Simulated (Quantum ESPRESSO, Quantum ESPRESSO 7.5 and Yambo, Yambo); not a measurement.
# Beyond one shot: PtSeS (1T monolayer (Janus))

Wanted: G0W0 and self-consistent gaps of PtSeS (1T monolayer (Janus)).

Calculated with Quantum ESPRESSO 7.5 and Yambo 5.3.0; PBE and many-body steps on it, plane waves.

### 1. Starting point

The cell holds 3 atoms: 1 Pt, 1 S and 1 Se. Cell: a = 3.660 Å, b = 3.660 Å, c = 15.000 Å, α = 90.0°, β = 90.0°, γ = 120.0°. Vacuum lies along c.

As a file:

```cif
data_structure
_symmetry_space_group_name_H-M 'P 1'
_symmetry_Int_Tables_number 1
_cell_length_a 3.6600
_cell_length_b 3.6600
_cell_length_c 15.0000
_cell_angle_alpha 90.000
_cell_angle_beta 90.000
_cell_angle_gamma 120.000
_cell_volume 174.01
loop_
_atom_site_label
_atom_site_type_symbol
_atom_site_fract_x
_atom_site_fract_y
_atom_site_fract_z
_atom_site_occupancy
Pt1 Pt 0.00000 0.00000 0.50291 1
S2 S 0.33333 0.66667 0.58319 1
Se3 Se 0.66667 0.33333 0.41391 1
```

The structure was relaxed with PBE. The runs that relaxed it are not among those shown. Spin-orbit coupling is left out unless a step names it.

### 2. Empty states on the mesh, 6×6×1 mesh, 73 bands

This step: Quantum ESPRESSO 7.5; DFT, PBE, plane waves, norm-conserving pseudopotentials.

The sums over transitions need many empty states on a uniform mesh; this step solves for them.

File pw.in:

```
&control
  calculation = 'nscf'
  prefix = 'x'
  outdir = 'o'
  pseudo_dir = 'pseudo'
/
&system
  ibrav = 0
  nat = 3
  ntyp = 3
  ecutwfc = 104.0
  nbnd = 73
  force_symmorphic = .true.
/
&electrons
  conv_thr = 1e-9
  electron_maxstep = 80
  diago_full_acc = .true.
  diago_thr_init = 5e-6
/
ATOMIC_SPECIES
  Pt 195.08 Pt.upf
  S 32.06 S.upf
  Se 78.971 Se.upf
CELL_PARAMETERS angstrom
  3.6599957729 0.0000000003 0.0000000000
  -1.8299978867 3.1696493169 0.0000000000
  0.0000000000 0.0000000000 15.0000000000
ATOMIC_POSITIONS crystal
  Pt 0.0000000000 0.0000000000 0.5029060176
  S 0.3333333333 0.6666666667 0.5831882860
  Se 0.6666666667 0.3333333333 0.4139056965
K_POINTS automatic
  6 6 1 0 0 0
```

Launch:

```console
> OMP_NUM_THREADS=1 mpirun -n 4 pw.x -nk 4 -in pw.in > pw.out
```

What it wrote:

```text
Program PWSCF v.7.5 starts

     This program is part of the open-source Quantum ESPRESSO suite
     for quantum simulation of materials; please cite
         "P. Giannozzi et al., J. Phys.:Condens. Matter 21 395502 (2009);
         "P. Giannozzi et al., J. Phys.:Condens. Matter 29 465901 (2017);
         "P. Giannozzi et al., J. Chem. Phys. 152 154105 (2020);
     in publications or presentations arising from this work. More details at

     Atomic positions and unit cell read from directory:
     o/x.save/

     Message from routine setup:
[...]
-207.8262-147.3163-147.3163-147.2687 -98.6765 -52.8339 -52.8266 -52.7363
[...]
20.1458  20.8244  21.0652  21.1580  21.3843  21.4430  22.0767  22.2828
    22.9279  23.1108  23.3103  23.9037  24.0888  24.4396  24.7077  25.8730
    26.1634

          k = 0.0000-0.5774 0.0000 ( 21044 PWs)   bands (ev):

     [... further k-points ...]

     highest occupied, lowest unoccupied level (ev):    -0.0754    1.6089

     XML data file, pseudopotentials, collected wavefunctions

=------------------------------------------------------------------------------=
   JOB DONE.
=------------------------------------------------------------------------------=
```

It took 29 s on 4 MPI ranks of Arm Neoverse V1, shared host; peak memory 0.97 GiB.

This step gave:

```yaml
gap: 1.684 eV
k_of_the_valence_top: 0.1667, 0.1667, 0
k_of_the_conduction_bottom: 0.3333, 0.3333, 0
least_direct_gap: 1.805 eV
k_points_computed: 7
lowest_point_of_the_top_converged_band_above_the_valence_top: 24.02 eV
```

On this mesh the gap is 1.684 eV.

The density comes from a self-consistent run that is not shown.

### 3. Conversion and set-up

This step: Yambo 5.3.0; conversion and set-up on PBE, plane waves, norm-conserving pseudopotentials.

The states are converted to the many-body program's format and the q mesh is built.

Launch:

```console
> (cd o/x.save; p2y > p2y.log; mv SAVE ../..); yambo > setup.log
```

What it wrote:

```text
 Yambo, version 5.3.0

 [02] CORE Variables Setup
 =========================

  [02.01] Unit cells
  ==================

  Cell kind             :  HCP
  Atoms in the cell     :  Pt  S  Se
  number of Pt atoms    :  1
  number of S  atoms    :  1
  number of Se atoms    :  1

  List of atomic masses
  Mass of Pt    :  195.0800
  Mass of S     :  32.06000
  Mass of Se    :  78.97100

  List of atomic coordinates    : [cc]
  Pt1       :   0.00000   0.00000  14.25532  order 1
  S1       : -0.66077E-09   3.9932       16.531      order 2
[...]
BZ  Q-points                                      :   36

 K/Q-points units:
 rlu = crystal or reduced units; cc = cartesian coordinates; iku = interal k-units

 Q [1]          [rlu]:  0.000000  0.000000  0.000000
 Q [2]          [rlu]:  0.30615E-17  0.16667       0.0000
 Q [3]          [rlu]:  0.61230E-17  0.33333       0.0000
 Q [4]          [rlu]: -0.91846E-17 -0.50000       0.0000
 Q [5]          [rlu]:  0.166667  0.166667  0.000000
 Q [6]          [rlu]:  0.166667  0.333333  0.000000
 Q [7]          [rlu]:  0.333333  0.333333  0.000000

  [03.01] X indexes
  =================

   [03.01.01] Sigma indexes
   ========================

 [06] Game Over & Game summary
```

### 4. G0W0

Now the one-shot GW correction: screening in the RPA, then the self-energy of the levels asked for.

This step: G0W0 on PBE, plane waves, norm-conserving pseudopotentials.

File gw1.in:

```
HF_and_locXC
gw0
dyson
ppa
em1d
rim_cut
rim_w
RandQpts= 3000000
RandGvec= 100 RL
CUTGeo= "slab z"
RandGvecW= 9 RL
EXXRLvcs= 104 Ry
VXCRLvcs= 416 Ry
Chimod= "HARTREE"
% BndsRnXp
 1 | 73 |
%
NGsBlkXp= 5.5 Ry
% LongDrXp
 1 | 1 | 0 |
%
% GbndRnge
 1 | 73 |
%
DysSolver= "n"
ExtendOut
PPAPntXp= 27.21138 eV
% QPkrange
 1 | 7 | 15 | 29 |
%
```

Launch:

```console
> OMP_NUM_THREADS=1 mpirun -n 4 yambo -F gw1.in -J gw1 -C gw1 > gw1.log
```

What it wrote:

```text
 Yambo, version 5.3.0

 [02] CORE Variables Setup
 =========================

  [... cell, symmetries and grids as in the set-up ...]

  [02.05] Energies & Occupations
  ==============================

  [X] === General ===
  [X] Electronic Temperature                        :  0.000000  0.000000 [eV K]
  [X] Bosonic    Temperature                        :  0.000000  0.000000 [eV K]
  [X] Finite Temperature mode                       : no
  [X] El. density                                   :  0.27584E+24 [cm-3]
  [X] Fermi Level                                   : -0.075448 [eV]

  [X] === Gaps and Widths ===
  [X] Conduction Band Min                           :  1.684395 [eV]
  [X] Valence Band Max                              :  0.000000 [eV]
  [X] Filled Bands                                  :  24
  [X] Empty Bands                                   :   25   73
  [X] Direct Gap                                    :  1.804681 [eV]
  [X] Direct Gap localized at k                     :  2
  [X] Indirect Gap                                  :  1.684395 [eV]
  [X] Indirect Gap between kpts                     :   5   7
  [X] Last valence band width                       :  1.320086 [eV]
  [X] 1st conduction band width                     :  1.355460 [eV]

 [03] Transferred momenta grid and indexing
 ==========================================

 IBZ Q-points                                      :   7
 BZ  Q-points                                      :   36

 K/Q-points units:
 rlu = crystal or reduced units; cc = cartesian coordinates; iku = interal k-units

 Q [1]          [rlu]:  0.000000  0.000000  0.000000
 Q [2]          [rlu]:  0.30615E-17  0.16667       0.0000
 Q [3]          [rlu]:  0.61230E-17  0.33333       0.0000
 Q [4]          [rlu]: -0.91846E-17 -0.50000       0.0000
 Q [5]          [rlu]:  0.166667  0.166667  0.000000
 Q [6]          [rlu]:  0.166667  0.333333  0.000000
 Q [7]          [rlu]:  0.333333  0.333333  0.000000

 [04] Coloumb potential Random Integration (RIM)
 ===============================================

 Performing RIM of v_slab

  [04.01] RIM initialization
  ==========================

  * Diagonal components only detected *

  8 x (sBL volume)        :  0.046940 [a.u.]
  sBZ random points       :  3000000
  Points outside the sBZ  :  24001124
  RL volume               :  0.211232 [a.u.]
  Integrated volume       :  0.211222 [a.u.]

  [04.02] RIM integrals
  =====================

  Gamma point sphere radius             :  0.041051 [a.u.]
  Points outside the sphere             :  2398760
  [Int_sBZ(q=0) 1/q^2]*(Vol_sBZ)^(-1/3) =:  7.523175
                                 should be <:  7.795600

  Summary of Coulomb integrals for non-metallic bands |Q|[au] RIM/Bare

  Q [1] 0.100000E-4 0.965054 * Q [2] 0.174831 1.013146
  Q [5] 0.302816 1.028739 * Q [3] 0.349662 1.025894
  Q [6] 0.462559 1.018154 * Q [4] 0.524493 1.015091
  Q [7] 0.605632 1.011305
  Non-periodic chartesian directions : none
  Optical renormalization            :  28.34589 [au]
  Polarizability dimension           : length

 [05] Coloumb potential CutOffslab
 =================================

 Cut directionsZ
 Slab Cutoff:Z
 Symmetry test passed : yes

 [06] Dipoles
 ============

  [06.01] Setup: observables and procedures
  =========================================

  [WARNING] [x,Vnl] slows the Dipoles computation. To neglect it rename the ns.kb_pp file

 [07] Dynamic Dielectric Matrix (PPA)
 ====================================

 [WR./gw1//ndb.pp]---------------------------------------------------------------
  Brillouin Zone Q/K grids (IBZ/BZ)                :    7   36    7   36
  RL vectors                                       :  24571 [WF]
  Coulomb cutoff potential                         : slab z
  Electronic Temperature                           :  0.000000 [K]
  Bosonic    Temperature                           :  0.000000 [K]
  PPA    diel. fun.  energies                      : Perdew, Burke & Ernzerhof(X)+Perdew, Burke & Ernzerhof(C)
[...]
<16|nlXC|16> = -22.00840 -0.23347E-17 <16|lXC|16> = -17.62597  0.94408E-16
 <17|nlXC|17> = -22.00838  0.99343E-17 <17|lXC|17> = -17.62596 -0.37763E-15
 <18|nlXC|18> = -20.19348 -0.34238E-17 <18|lXC|18> = -14.99741 -0.11801E-16
 <19|nlXC|19> = -24.85606 -0.21966E-16 <19|lXC|19> = -20.06862 -0.37763E-15
 <20|nlXC|20> = -24.85599 -0.41260E-17 <20|lXC|20> = -20.06856  0.37763E-15
[...]
Corrections @ K [2] :  [eV]
[...]
Corrections @ K [3] :  [eV]
[...]
Corrections @ K [4] :  [eV]
[...]
Corrections @ K [5] :  [eV]
[...]
Corrections @ K [6] :  [eV]
[...]
Corrections @ K [7] :  [eV]
[...]
<27|nlXC|27> = -7.249067 -0.10668E-18 <27|lXC|27> = -12.37827 -0.14161E-15
 <28|nlXC|28> = -3.545213  0.53112E-18 <28|lXC|28> = -7.523016 -0.47204E-16
 <29|nlXC|29> = -3.926966  0.45479E-18 <29|lXC|29> = -8.118827  0.23602E-16

  [08.01] Hartree-Fock occupations report
  =======================================

  [Hartree-Fock] === General ===
  [Hartree-Fock] Electronic Temperature             :  0.000000  0.000000 [eV K]
  [Hartree-Fock] Bosonic    Temperature             :  0.000000  0.000000 [eV K]
  [Hartree-Fock] Finite Temperature mode            : no
  [Hartree-Fock] El. density                        :  0.27584E+24 [cm-3]
  [Hartree-Fock] Fermi Level                        : -0.075448 [eV]

  [Hartree-Fock] === Gaps and Widths ===
  [Hartree-Fock] Conduction Band Min                :  4.966916 [eV]
  [Hartree-Fock] Valence Band Max                   : -1.966245 [eV]
  [Hartree-Fock] Filled Bands                       :  24
  [Hartree-Fock] Empty Bands                        :   25   73
  [Hartree-Fock] Direct Gap                         :  7.548895 [eV]
  [Hartree-Fock] Direct Gap localized at k          :  2
  [Hartree-Fock] Indirect Gap                       :  6.933161 [eV]
  [Hartree-Fock] Indirect Gap between kpts          :  1  2
  [Hartree-Fock] Last valence band width            :  2.449410 [eV]
  [Hartree-Fock] 1st conduction band width          :  1.806753 [eV]

 [09] Dyson equation: Newton solver
 ==================================

  [09.01] RIM-W interpolation
  ===========================

  [WARNING] RIM-W works only for 2D semiconductors with slab cutoff
  Found compatible q grid: 2D
  q_min[ 1 ]:  0.16667      0.42445E-12   0.0000     [rlu]
   0.166667  0.083333  0.000000 [iku]
  q_min[ 2 ]:  0.30615E-17  0.16667       0.0000     [rlu]
  -0.15775E-10  0.16667       0.0000     [iku]
  G-vectors :   9
  G-vectors loaded:   63
  Number of interpolated frequencies:  2

  Evaluating coefficients q = 0
  Evaluating coefficients q = 0

  [09.02] RIM-W integrals
  =======================

  8 x (sBL volume)        :  0.046940 [a.u.]
  sBZ random points       :  3000000
  Points outside the sBZ  :  24001124
  RL volume               :  0.211232 [a.u.]
  Integrated volume       :  0.211222 [a.u.]

  [09.03] RIM integrals
  =====================

  Comparison between head Wc = W - v averages: < Wc > [au] RIM-W/RIM

   < -Wc [Q = 1] > 0.372258E-1 0.514418E-4 * < -Wc [Q = 2] > 0.005617 0.005434
   < -Wc [Q = 3] > 0.101392E-2 0.993330E-3 * < -Wc [Q = 4] > 0.338210E-3 0.334559E-3
   < -Wc [Q = 5] > 0.001487 0.001452 * < -Wc [Q = 6] > 0.477737E-3 0.471890E-3
   < -Wc [Q = 7] > 0.218714E-3 0.216262E-3

  Comparison between head Wc = W - v averages: < Wc > [au] RIM-W/RIM

   < -Wc [G = 1,G`=0] > 0.372258E-1 0.514418E-4 * < -Wc [G = 2,G`=0] >-0.002174 0.000000
   < -Wc [G = 3,G`=0] >-0.002174 0.000000 * < -Wc [G = 4,G`=0] > 0.267142E-4  0.00000
   < -Wc [G = 5,G`=0] > 0.266732E-4  0.00000 * < -Wc [G = 6,G`=0] > 0.128758E-3  0.00000
   < -Wc [G = 7,G`=0] > 0.128794E-3  0.00000 * < -Wc [G = 8,G`=0] >-0.284345E-4  0.00000
   < -Wc [G = 9,G`=0] >-0.284347E-4  0.00000

 [10] G0W0 (W PPA)
 =================

 [  GW  ] Bands range     :    1   73
 [GW/PPA] G damping       :  0.100000 [eV]

 QP @ state[ 1 ] K range:   1   7
 QP @ state[ 1 ] b range:  15  29

  Sc/G bands                                       :    1   73
  Sc/G damping                                     :  0.100000 ev
  Sc bands terminator                              : no
  Sx RL components                                 :  21009

  QP @ state[ 1 ] K range                          :   1   7
  QP @ state[ 1 ] b range                          :  15  29
  GF energies kind                                 : Perdew, Burke & Ernzerhof(X)+Perdew, Burke & Ernzerhof(C)
  GF WF`s kind                                     : Perdew, Burke & Ernzerhof(X)+Perdew, Burke & Ernzerhof(C)
  Xs energies kind                                 : Perdew, Burke & Ernzerhof(X)+Perdew, Burke & Ernzerhof(C)
  Xs WF`s kind                                     : Perdew, Burke & Ernzerhof(X)+Perdew, Burke & Ernzerhof(C)

 [14] Game Over & Game summary
```

Numbers from this step:

```
G0W0 gap on the mesh                         : 2.873 eV
starting gap on the mesh                     : 1.684 eV
k of the valence top                         : 0, 0.1667, 0
k of the conduction bottom                   : 0.3333, 0.3333, 0
least direct G0W0 gap on the computed points : 2.968 eV
Z at the valence top                         : 0.7375
Z at the conduction bottom                   : 0.7421
```

The gap on the mesh goes from 1.68 eV to 2.87 eV, a correction of +1.19 eV.

### 5. evGW0, cycle 1

This step: evGW0 on PBE, plane waves, norm-conserving pseudopotentials.

gw2.in, as its differences from gw1.in of step 4:

```diff
@@ -30 +30,2 @@
 %
+GfnQPdb= "E < ./gw1/ndb.QP"
```

Launch:

```console
> OMP_NUM_THREADS=1 mpirun -n 4 yambo -F gw2.in -J gw2,gw1_W -C gw2 > gw2.log
```

What it wrote:

```text
 Yambo, version 5.3.0

 [02] CORE Variables Setup
 =========================

  [... cell, symmetries and grids as in the set-up ...]

  [02.05] Energies & Occupations
  ==============================

  [X] === General ===
  [X] Electronic Temperature                        :  0.000000  0.000000 [eV K]
  [X] Bosonic    Temperature                        :  0.000000  0.000000 [eV K]
  [X] Finite Temperature mode                       : no
  [X] El. density                                   :  0.27584E+24 [cm-3]
  [X] Fermi Level                                   : -0.075448 [eV]

  [X] === Gaps and Widths ===
  [X] Conduction Band Min                           :  1.684395 [eV]
  [X] Valence Band Max                              :  0.000000 [eV]
  [X] Filled Bands                                  :  24
  [X] Empty Bands                                   :   25   73
  [X] Direct Gap                                    :  1.804681 [eV]
  [X] Direct Gap localized at k                     :  2
  [X] Indirect Gap                                  :  1.684395 [eV]
  [X] Indirect Gap between kpts                     :   5   7
  [X] Last valence band width                       :  1.320086 [eV]
  [X] 1st conduction band width                     :  1.355460 [eV]

 [03] Transferred momenta grid and indexing
 ==========================================

 IBZ Q-points                                      :   7
 BZ  Q-points                                      :   36

 K/Q-points units:
 rlu = crystal or reduced units; cc = cartesian coordinates; iku = interal k-units

 Q [1]          [rlu]:  0.000000  0.000000  0.000000
 Q [2]          [rlu]:  0.30615E-17  0.16667       0.0000
 Q [3]          [rlu]:  0.61230E-17  0.33333       0.0000
[...]
[G+QP] Indirect Gap                               :  2.873411 [eV]
  [G+QP] Indirect Gap between kpts                  :   2   7
  [G+QP] Last valence band width                    :  1.518008 [eV]
  [G+QP] 1st conduction band width                  :  1.510975 [eV]

  [coarse-grid] Minimum Bare Gap        [ev]:  1.684395
  [coarse-grid] Minimum Gap Correction  [ev]:  1.189016

  Eqp @ K [1]
  -204.3484 -144.8315 -144.8315 -144.7846  -96.9900  -51.8897  -51.8897  -51.8045
  -46.64806 -46.64806 -46.60455 -46.60455 -46.58981 -13.77491 -11.81256  -5.16383
  -5.163888 -5.181032 -2.549790 -2.549590 -1.047029 -0.737407 -0.183084 -0.183286
[...]
Eqp @ K [2]
[...]
Eqp @ K [3]
[...]
Eqp @ K [4]
[...]
Eqp @ K [5]
[...]
Eqp @ K [6]
[...]
Eqp @ K [7]
[...]
9.91794  10.56652  10.59166  10.76934  11.11068  11.24265  11.25879  12.06758
   12.10092  12.26703  12.56105  13.61309  13.84736  14.75851  14.91896  15.21592

 [08] Dipoles
 ============

  [08.01] Setup: observables and procedures
  =========================================

 [09] Dynamic Dielectric Matrix (PPA)
 ====================================

  Sc/G bands                                       :    1   73
  Sc/G damping                                     :  0.100000 ev
  Sc bands terminator                              : no
  Sx RL components                                 :  21009

  QP @ state[ 1 ] K range                          :   1   7
  QP @ state[ 1 ] b range                          :  15  29
  GF energies kind                                 : Perdew, Burke & Ernzerhof(X)+Perdew, Burke & Ernzerhof(C)+ E < ./gw1/ndb.QP + @E Fit
  GF WF`s kind                                     : Perdew, Burke & Ernzerhof(X)+Perdew, Burke & Ernzerhof(C)
  Xs energies kind                                 : Perdew, Burke & Ernzerhof(X)+Perdew, Burke & Ernzerhof(C)
  Xs WF`s kind                                     : Perdew, Burke & Ernzerhof(X)+Perdew, Burke & Ernzerhof(C)

 [16] Game Over & Game summary
```

Numbers from this step:

```
quasiparticle gap on the mesh                         : 3.083 eV
gap of the density functional on the mesh             : 1.684 eV
k of the valence top                                  : 0, 0.1667, 0
k of the conduction bottom                            : 0.3333, 0.3333, 0
least direct quasiparticle gap on the computed points : 3.162 eV
Z at the valence top                                  : 0.7388
Z at the conduction bottom                            : 0.7720
```

Against G0W0 in Yambo (6×6×1 mesh, 73 bands, screening to 74.8 eV, Godby-Needs plasmon pole), the gap moves by +0.210 eV.

The program's own table gives 3.353 eV, which is too large where the input levels are shifted: this version takes Σc at the unshifted level E₀, yet steps from the shifted one. The value above is the Newton step from E₀, E₀ + Z(Σc + Σx − Vxc), rebuilt from the printed columns.

(Part 1 of 2 ends here.)

[Paths, hosts, dates, memory and timing lines, banners, echoed tables and standing remarks are left out of the program output.]

[Logs are printed without paths, hosts, clocks, repeated set-up lines and the standing remarks that a program may print on its own settings, such as how far it seeks lower states.]

[Runs of the session that timed out or met a known fault of the program may be left out.]

[Hosts, paths, dates, database ids (printed as entryN), source tags and the programs' standing remarks are cut or masked in the printed files.]
